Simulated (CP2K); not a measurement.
# Core excitations of Eigen cation

Wanted: line positions and strengths at the O K edge of Eigen cation.

Method: linear-response TDDFT with core-valence separation, all-electron GAPW, in CP2K 2026.2.

### Step 1. The starting structure

Bond lengths: O1–H5 1.008 Å, O1–H6 1.008 Å, O1–H7 1.008 Å, O2–H8 0.983 Å, O2–H9 0.984 Å, O3–H10 0.983 Å, O3–H11 0.984 Å, O4–H12 0.983 Å, O4–H13 0.984 Å. Angles: H5–O1–H6 104.9°, H5–O1–H7 104.9°, H6–O1–H7 104.9°, H8–O2–H9 99.0°, H10–O3–H11 99.0°, H12–O4–H13 99.0°.

### Step 2. Geometry

The start structure is a rough guess, built from the bonding pattern.

run.inp reads:

```
&GLOBAL
  PROJECT mol
  RUN_TYPE GEO_OPT
  PRINT_LEVEL LOW
  PREFERRED_DIAG_LIBRARY SCALAPACK
&END GLOBAL
&MOTION
  &GEO_OPT
    OPTIMIZER BFGS
    MAX_ITER 160
    MAX_FORCE 1.0E-3
    RMS_FORCE 6.0E-4
    MAX_DR 2.0E-2
    RMS_DR 1.0E-2
  &END GEO_OPT
&END MOTION
&FORCE_EVAL
  &DFT
    BASIS_SET_FILE_NAME BASIS_MOLOPT_UZH
    POTENTIAL_FILE_NAME POTENTIAL_UZH
    CHARGE 1
    &MGRID
      CUTOFF 320
      REL_CUTOFF 40
    &END MGRID
    &POISSON
      PERIODIC NONE
      PSOLVER WAVELET
    &END POISSON
    &SCF
      EPS_SCF 1.0E-6
      MAX_SCF 60
    &END SCF
    &XC
      &XC_FUNCTIONAL PBE
      &END XC_FUNCTIONAL
    &END XC
  &END DFT
  &SUBSYS
    &CELL
      ABC 12 12 12
      PERIODIC NONE
    &END CELL
    &TOPOLOGY
      &CENTER_COORDINATES
      &END CENTER_COORDINATES
    &END TOPOLOGY
    &COORD
      O     0.824800    0.466800    0.246800
      O    -0.018000    0.830800   -2.095600
      O     0.869400   -2.045200    0.378800
      O    -1.223200    1.004000    1.605600
      H     0.887200   -0.535900    0.326200
      H     0.533100    0.634000   -0.703200
      H     0.030000    0.722700    0.810900
      H    -0.479400    0.268000   -2.756100
      H     0.127400    1.630900   -2.649600
      H     0.209900   -2.733500    0.617900
      H     1.660100   -2.620600    0.270000
      H    -2.182400    1.077800    1.404700
      H    -1.239100    1.300100    2.543800
    &END COORD
    &KIND O
      BASIS_SET TZV2P-MOLOPT-PBE-GTH-q6
      POTENTIAL GTH-PBE-q6
    &END KIND
    &KIND H
      BASIS_SET TZV2P-MOLOPT-PBE-GTH-q1
      POTENTIAL GTH-PBE-q1
    &END KIND
  &END SUBSYS
&END FORCE_EVAL
```

Run with:

```console
OMP_NUM_THREADS=2 cp2k.psmp -i run.inp -o run.out
```

Numbers of over 12 decimals in the logs are rounded to 6 here.

Output:

```text
 [... set-up and first SCF ...]
    13 DIIS/Diag.  0.91E-06    1.8     0.00000043       -69.2734609767 -3.07E-12
  *** SCF run converged in    13 steps ***
  Electronic density on regular grids:        -31.9999999579        0.0000000421
  Core density on regular grids:               32.9999999989       -0.0000000011
  Total charge density on r-space grids:        1.0000000410
  Total charge density g-space grids:           1.0000000410
  Overlap energy of the core charge distribution:               9.74886e-08
[...]
Total charge density on r-space grids:        1.0000001413
  Total charge density g-space grids:           1.0000001413
  Overlap energy of the core charge distribution:               1.2122e-07
  Self energy of the core charge distribution:               -178.823398
  Core Hamiltonian energy:                                     52.024511
  Hartree energy:                                              74.565314
  Exchange-correlation energy:                                -17.049787
  Total energy:                                               -69.283360
 ENERGY| Total FORCE_EVAL ( QS ) energy [hartree]            -69.283360
```

Run time: 7.4 min. Hardware: 2 threads of Arm Neoverse V1, shared host; peak memory 1 GiB.

The optimisation converged. Bond lengths (Å): O–H 0.974 to 1.038.

### Step 3. O K edge, PBEh(45%), aug-cc-pVDZ

These atoms are excited: O1 (bonded to 3 H, gives 3 H bonds), O2 (bonded to 2 H, takes 1 H bond), O3 (bonded to 2 H, takes 1 H bond) and O4 (bonded to 2 H, takes 1 H bond).

run.inp reads:

```
&GLOBAL
  PROJECT mol
  RUN_TYPE ENERGY
  PRINT_LEVEL LOW
  PREFERRED_DIAG_LIBRARY SCALAPACK
&END GLOBAL
&FORCE_EVAL
  &DFT
    BASIS_SET_FILE_NAME EMSL_BASIS_SETS
    POTENTIAL_FILE_NAME POTENTIAL
    AUTO_BASIS RI_XAS MEDIUM
    CHARGE 1
    &MGRID
      CUTOFF 300
      REL_CUTOFF 50
      NGRIDS 5
    &END MGRID
    &QS
      METHOD GAPW
    &END QS
    &POISSON
      PERIODIC NONE
      PSOLVER WAVELET
    &END POISSON
    &SCF
      SCF_GUESS ATOMIC
      EPS_SCF 1.0E-07
      MAX_SCF 60
    &END SCF
    &XC
      &XC_FUNCTIONAL
        &HYB_GGA_XC_PBEH
          _BETA 0.45
        &END HYB_GGA_XC_PBEH
      &END XC_FUNCTIONAL
      &HF
        FRACTION 0.45
        &MEMORY
          MAX_MEMORY 4800
        &END MEMORY
      &END HF
    &END XC
    &XAS_TDP
      &DONOR_STATES
        DEFINE_EXCITED BY_INDEX
        ATOM_LIST 1 2 3 4
        STATE_TYPES 1s 1s 1s 1s
        N_SEARCH 4
        LOCALIZE
      &END DONOR_STATES
      TAMM_DANCOFF T
      N_EXCITED 24
      GRID O 150 200
      &KERNEL
        RI_REGION 3
        &XC_FUNCTIONAL
          &HYB_GGA_XC_PBEH
            _BETA 0.45
          &END HYB_GGA_XC_PBEH
        &END XC_FUNCTIONAL
        &EXACT_EXCHANGE
          FRACTION 0.45
        &END EXACT_EXCHANGE
      &END KERNEL
    &END XAS_TDP
    &LOCALIZE
    &END LOCALIZE
  &END DFT
  &SUBSYS
    &CELL
      ABC 14 14 14
      PERIODIC NONE
    &END CELL
    &TOPOLOGY
      &CENTER_COORDINATES
      &END CENTER_COORDINATES
    &END TOPOLOGY
    &COORD
      O     0.736524    0.373432    0.202096
      O    -0.058271    0.920050   -2.128090
      O     0.831310   -2.196590    0.373359
      O    -1.304890    1.005990    1.620807
      H     0.815979   -0.645628    0.327133
      H     0.484672    0.563073   -0.787318
      H    -0.054858    0.693977    0.780159
      H    -0.269983    0.247147   -2.799552
      H     0.359227    1.657083   -2.609027
      H     0.165220   -2.715672    0.859049
      H     1.671761   -2.679010    0.473603
      H    -2.147953    1.288486    1.224180
      H    -1.228737    1.487663    2.463601
    &END COORD
    &KIND O
      BASIS_SET aug-cc-pVDZ
      POTENTIAL ALL
    &END KIND
    &KIND H
      BASIS_SET aug-cc-pVDZ
      POTENTIAL ALL
    &END KIND
  &END SUBSYS
&END FORCE_EVAL
```

Output:

```text
[banner, memory and clock lines left out]
 [... set-up lines ...]
 [... banner ...]
 TOTAL NUMBERS AND MAXIMUM NUMBERS
  Total number of            - Atomic kinds:                                   2
                             - Atoms:                                         13
                             - Shell sets:                                    77
                             - Shells:                                        81
                             - Primitive Cartesian functions:                131
                             - Cartesian basis functions:                    181
                             - Spherical basis functions:                    173
  Maximum angular momentum of the orbital basis functions:                     2
 SCF PARAMETERS         Density guess:                                    ATOMIC
                        max_scf:                                              60
                        max_scf_history:                                       0
                        max_diis:                                              4
                        eps_scf:                                        1.00E-07
                        eps_scf_history:                                0.00E+00
                        eps_diis:                                       1.00E-01
                        eps_eigval:                                     1.00E-05
                        level_shift [a.u.]:                             0.000000
                        Mixing method:                           DIRECT_P_MIXING
                        No outer SCF
 Extrapolation method: initial_guess
 Number of electrons:                                                         40
 Number of occupied orbitals:                                                 20
 Number of molecular orbitals:                                                20
 Number of orbital functions:                                                173
 Number of independent orbital functions:                                    173
 SCF WAVEFUNCTION OPTIMIZATION
  Step     Update method      Time    Convergence         Total energy    Change
     1 P_Mix/Diag. 0.40E+00   11.1     0.38449963      -301.5266832448 -3.02E+02
     2 P_Mix/Diag. 0.40E+00    3.5     0.23152998      -303.1698097342 -1.64E+00
     3 P_Mix/Diag. 0.40E+00    3.5     0.14076703      -304.1945201054 -1.02E+00
     4 P_Mix/Diag. 0.40E+00    3.5     0.08665052      -304.8372044369 -6.43E-01
     5 DIIS/Diag.  0.59E-02    3.5     0.05657293      -305.2335561580 -3.96E-01
     6 DIIS/Diag.  0.18E-02    3.6     0.00147312      -305.8441300021 -6.11E-01
     7 DIIS/Diag.  0.47E-03    3.5     0.00056954      -305.8441397364 -9.73E-06
     8 DIIS/Diag.  0.76E-03    3.6     0.00064107      -305.8441397058  3.06E-08
     9 DIIS/Diag.  0.41E-03    3.6     0.00019922      -305.8441402533 -5.48E-07
    10 DIIS/Diag.  0.80E-04    3.6     0.00002480      -305.8441404807 -2.27E-07
    11 DIIS/Diag.  0.23E-04    3.6     0.00000608      -305.8441404830 -2.29E-09
    12 DIIS/Diag.  0.15E-05    3.6     0.00000072      -305.8441404832 -1.71E-10
    13 DIIS/Diag.  0.10E-05    3.6     0.00000047      -305.8441404832 -3.75E-12
    14 DIIS/Diag.  0.49E-06    3.5     0.00000014      -305.8441404832 -3.41E-13
    15 DIIS/Diag.  0.20E-06    3.6     0.00000009      -305.8441404832 -1.14E-13
  *** SCF run converged in    15 steps ***
  Electronic density on regular grids:        -32.4951664570        7.5048335430
  Core density on regular grids:               41.0000000000       -0.0000000000
  Hard and soft densities (Lebedev):         -164.4894544401     -156.9846194168
  Total Rho_soft + Rho1_hard - Rho1_soft      -40.0000014804
  Total charge density (r-space):               0.9999985196
  Total Rho_soft + Rho0_soft (g-space):         0.9999984191
  Overlap energy of the core charge distribution:               2.02944e-07
  Self energy of the core charge distribution:               -304.334747
  Core Hamiltonian energy:                                    -21.394821
  Hartree energy:                                              88.920607
  Exchange-correlation energy:                                -10.214064
  Hartree-Fock Exchange energy:                               -16.112183
  GAPW| Exc from hard and soft atomic rho1:                   -10.788267
  GAPW| local Eh = 1 center integrals:                        -31.920667
  Total energy:                                              -305.844140
  !===========================================================================!
  !                              XAS TDP                                      !
  !    Starting TDDFPT driven X-rays absorption spectroscopy calculations     !
  !===========================================================================!
  # Create and initialize the XAS_TDP environment
 LOCALIZE| The spread relative to a set of orbitals is computed
 LOCALIZE| Orbitals to be localized: Those with index between          1 and        4
 LOCALIZE| Spread defined by the Berry phase operator
 LOCALIZE| Optimal unitary transformation generated by Jacobi algorithm
  XAS_TDP| Reference calculation: Restricted Closed-Shell Kohn-Sham
  XAS_TDP| Tamm-Dancoff Approximation (TDA): On
  XAS_TDP| Transition Dipole Representation: VELOCITY
  XAS_TDP| EPS_PGF_XAS: 1.0E-05 (= EPS_PGF_ORB)
  XAS_TDP| EPS_FILTER: 1.0E-10
  XAS_TDP| Radial Grid(s) Info: Kind,  na,  nr
                                   O, 150, 200
  XAS_TDP| RI Region's Radius:  3.00 Ang
  XAS_TDP| XC Kernel Functional(s) used for the kernel:
 [... set-up lines ...]
  XAS_TDP| Exact Exchange Kernel: Yes
  EXACT_EXCHANGE| Scale: 0.450
  EXACT_EXCHANGE| Potential : Coulomb
  EXACT_EXCHANGE| EPS_SCREENING: 1.0E-08
  XAS_TDP| Overlap matrix occupation:  1.00
  # Localizing core orbitals for better identification
    Spread Functional     sum_in -w_i ln(|z_in|^2)    sum_in w_i(1-|z_in|^2)
                          sum_in w_i(1-|z_in|^2)/n
    Initial Spread (Berry) :                 0.2139701365        0.2138625754
                                             0.0534656438
    Localization by iterative Jacobi rotation
    Localization  for spin   1 converged in      2 iterations
    Spread Functional     sum_in -w_i ln(|z_in|^2)    sum_in w_i(1-|z_in|^2)
                          sum_in w_i(1-|z_in|^2)/n
    Total Spread (Berry) :                   0.2139539054        0.2138463606
                                             0.0534615901
  # Diagonalize localized MOs wrt the KS matrix in the subspace of each excited
    atom for better donor state identification.
  # Assign the relevant subset of the    4  lowest energy MOs to excited atoms
                    Associated    Associated        Distance to   MO spread (Ang^2)
  Spin  MO index    atom index     atom kind    MO center (Ang)   -w_i ln(|z_ij|^2)
     1         1             1             O          7.997E-05           1.498E-02
     1         2             2             O          9.186E-05           1.498E-02
     1         3             4             O          9.195E-05           1.498E-02
     1         4             3             O          9.247E-05           1.498E-02
  # Integrating the xc kernel on the atomic grids ...
      Excited atom, natoms in RI_REGION:
                 1                    7
                 2                    6
                 3                    5
                 4                    6
  # Computing the RI 3-center Coulomb integrals ...
  # Computing the RI 3-center Exchange integrals for batch    1(/   2) of 2 atoms of kind: O
  # Start of calculations for donor state of type 1s for atom   2 of kind O
    The following localized MO(s) have been associated with the donor state(s)
    based on the overlap with the components of a minimal STO basis:
                                             Spin   MO index     overlap(sum)
                                                1          2          0.99794
    The next best overlap for spin 1 is 0.00000 for MO with index    1
    Mulliken population analysis retricted to the associated MO(s) yields:
                                                  Spin  MO index     charge
                                                     1         2      0.998
    Calculations done:
    First singlet XAS excitation energy (eV):                531.008536
  # Start of calculations for donor state of type 1s for atom   3 of kind O
    The following localized MO(s) have been associated with the donor state(s)
    based on the overlap with the components of a minimal STO basis:
                                             Spin   MO index     overlap(sum)
                                                1          4          0.99795
    The next best overlap for spin 1 is 0.00000 for MO with index    1
    Mulliken population analysis retricted to the associated MO(s) yields:
                                                  Spin  MO index     charge
                                                     1         4      0.998
    Calculations done:
    First singlet XAS excitation energy (eV):                530.906291
  # Computing the RI 3-center Exchange integrals for batch    2(/   2) of 2 atoms of kind: O
  # Start of calculations for donor state of type 1s for atom   1 of kind O
    The following localized MO(s) have been associated with the donor state(s)
    based on the overlap with the components of a minimal STO basis:
                                             Spin   MO index     overlap(sum)
                                                1          1          0.99658
    The next best overlap for spin 1 is 0.00000 for MO with index    1
    Mulliken population analysis retricted to the associated MO(s) yields:
                                                  Spin  MO index     charge
                                                     1         1      0.997
    Calculations done:
    First singlet XAS excitation energy (eV):                532.695549
  # Start of calculations for donor state of type 1s for atom   4 of kind O
    The following localized MO(s) have been associated with the donor state(s)
    based on the overlap with the components of a minimal STO basis:
                                             Spin   MO index     overlap(sum)
                                                1          3          0.99793
    The next best overlap for spin 1 is 0.00000 for MO with index    1
    Mulliken population analysis retricted to the associated MO(s) yields:
                                                  Spin  MO index     charge
                                                     1         3      0.998
    Calculations done:
    First singlet XAS excitation energy (eV):                530.924308
  !===========================================================================!
  !     End of TDDFPT driven X-rays absorption spectroscopy calculations      !
  !===========================================================================!
 ENERGY| Total FORCE_EVAL ( QS ) energy [hartree]           -305.844140
```

It took 76 s on 2 threads; peak memory 1.9 GiB.

173 basis functions. The leading line of an atom is its first one with 35 % of the strongest within 2.5 eV of its lowest line over the strength cut. The first lines with a strength over 0.0015, states within 0.01 eV together:

```tsv
atom	energy (eV)	states	strength, one atom
O1 (bonded to 3 H, gives 3 H bonds)	532.70	1	0.0024
	533.91	1	0.0110
	533.95	1	0.0121
	534.78	1	0.0053
	535.74	1	0.0029
	536.16	1	0.0016
	536.20	1	0.0017
O2 (bonded to 2 H, takes 1 H bond)	531.01	1	0.0120
	532.45	1	0.0378
	533.28	1	0.0067
	533.93	1	0.0053
	534.60	1	0.0074
	534.99	1	0.0064
	535.23	1	0.0030
O3 (bonded to 2 H, takes 1 H bond)	530.91	1	0.0115
	532.35	1	0.0372
	533.05	1	0.0068
	533.74	1	0.0044
	534.38	1	0.0078
	534.69	1	0.0069
	535.07	1	0.0032
O4 (bonded to 2 H, takes 1 H bond)	530.92	1	0.0115
	532.37	1	0.0372
	533.11	1	0.0069
	533.74	1	0.0043
	534.41	1	0.0080
	534.80	1	0.0066
	535.13	1	0.0035
```

On this uncorrected scale the thresholds (GW2X ionisation energy less its shift, from the run below) lie at O1 539.2, O2 538.6, O3 538.4 and O4 538.4 eV; lines above them are discretised continuum.

Broadened with Gaussians of full width 0.5 eV, alike atoms added (oscillator strength per eV; rows of zeros left out):

```tsv
E (eV)	sum	O1	O2	O3
530.50	0.008	0.000	0.001	0.004
530.75	0.043	0.000	0.011	0.016
531.00	0.062	0.000	0.022	0.019
531.25	0.024	0.000	0.012	0.006
531.50	0.003	0.000	0.002	0.000
531.75	0.003	0.000	0.000	0.001
532.00	0.041	0.000	0.008	0.018
532.25	0.168	0.001	0.046	0.062
532.50	0.185	0.003	0.068	0.056
532.75	0.065	0.004	0.026	0.017
533.00	0.035	0.002	0.008	0.013
533.25	0.033	0.000	0.012	0.009
533.50	0.027	0.006	0.009	0.006
533.75	0.055	0.030	0.008	0.008
534.00	0.064	0.041	0.010	0.007
534.25	0.048	0.015	0.007	0.014
534.50	0.059	0.005	0.014	0.021
534.75	0.062	0.010	0.017	0.018
535.00	0.048	0.006	0.017	0.011
535.25	0.027	0.002	0.011	0.006
535.50	0.019	0.004	0.005	0.005
535.75	0.027	0.008	0.005	0.007
536.00	0.038	0.015	0.008	0.007
536.25	0.055	0.031	0.007	0.008
536.50	0.118	0.069	0.009	0.021
536.75	0.185	0.112	0.023	0.025
537.00	0.114	0.063	0.022	0.014
537.25	0.045	0.011	0.012	0.011
537.50	0.030	0.003	0.012	0.007
537.75	0.017	0.002	0.008	0.003
538.00	0.009	0.002	0.003	0.002
538.25	0.013	0.009	0.001	0.001
538.50	0.023	0.020	0.001	0.001
```

(Part 1 of 2 ends here.)

[Banner, clock and machine lines of the logs are left out without a mark of their own.]

[Logs are printed without paths, hosts, clocks, repeated set-up lines and the standing remarks that a program may print on its own settings, such as how far it seeks lower states.]

[Hosts, paths, dates, database ids (printed as entryN), source tags and the programs' standing remarks are cut or masked in the printed files.]
